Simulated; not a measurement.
BaSn2MoPt, from a guessed structure to a relaxed one. The structure is tetragonal, space group I4mm (No. 107). The conventional cell has a = 4.825 Å, b = 4.825 Å, c = 10.896 Å, α = 90.00°, β = 90.00°, γ = 90.00°. Pt has 1 Mo at 2.51 Å and 4 Sn at 2.89 Å and 4 Ba at 3.59 Å nearest. Nearest to Ba lie 4 Pt at 3.59 Å and 8 Sn at 3.63 to 3.65 Å and 4 Mo at 3.68 Å. Sn has 2 Mo at 2.77 Å and 2 Pt at 2.89 Å and 4 Sn at 3.41 Å and 4 Ba at 3.63 to 3.65 Å nearest. Nearest to Mo lie 1 Pt at 2.51 Å and 4 Sn at 2.77 Å and 4 Ba at 3.68 Å. Farther neighbours are not listed. The calculation used DFT, PBE, plane-wave PAW, files of the set soft_1, scalar-relativistic, no spin, cell and ions relaxed at zero pressure; PAW set soft_1 (and 1 further level or step), with cutoff 420 eV, 8×8×8 k-mesh, Fermi-Dirac occupations, smearing width 0.05 eV, PAW set soft 1 in one of its runs. The space group, relaxed is I4mm, the conventional cell is a = 4.825, b = 4.825, c = 10.896 Å; α = 90.0°, β = 90.0°, γ = 90.0° and the volume per atom is 25.36 Å³ (guess 26.12). It took 2 runs, 76 s in all on 4 threads of Arm Neoverse V1, shared host (the runs of this entry). BaSn2MoPt relaxes to I4mm with a = 4.825, b = 4.825 and c = 10.896 Å. The guessed volume was 3 % too large. Bands cross the Fermi level, so it is a metal or semimetal at this level. Spin-orbit coupling is left out, which can matter for elements this heavy. The runs have no spin, and magnetism wasn't tested.

```xyz
5
Lattice="-2.4124 2.4124 5.4479 2.4124 -2.4124 5.4479 2.4124 2.4124 -5.4479" Properties=species:S:1:pos:R:3 pbc="T T T"
Pt    0.0000    0.0000    4.1011
Ba    0.0000    0.0000   -0.2205
Sn    2.4124    0.0000    2.5163
Sn    0.0000    2.4124    2.5163
Mo    0.0000    0.0000    6.6078
```

[Logs are printed without paths, hosts, clocks, repeated set-up lines and the standing remarks that a program may print on its own settings, such as how far it seeks lower states.]

[Hosts, paths, dates, database ids (printed as entryN), source tags and the programs' standing remarks are cut or masked in the printed files.]
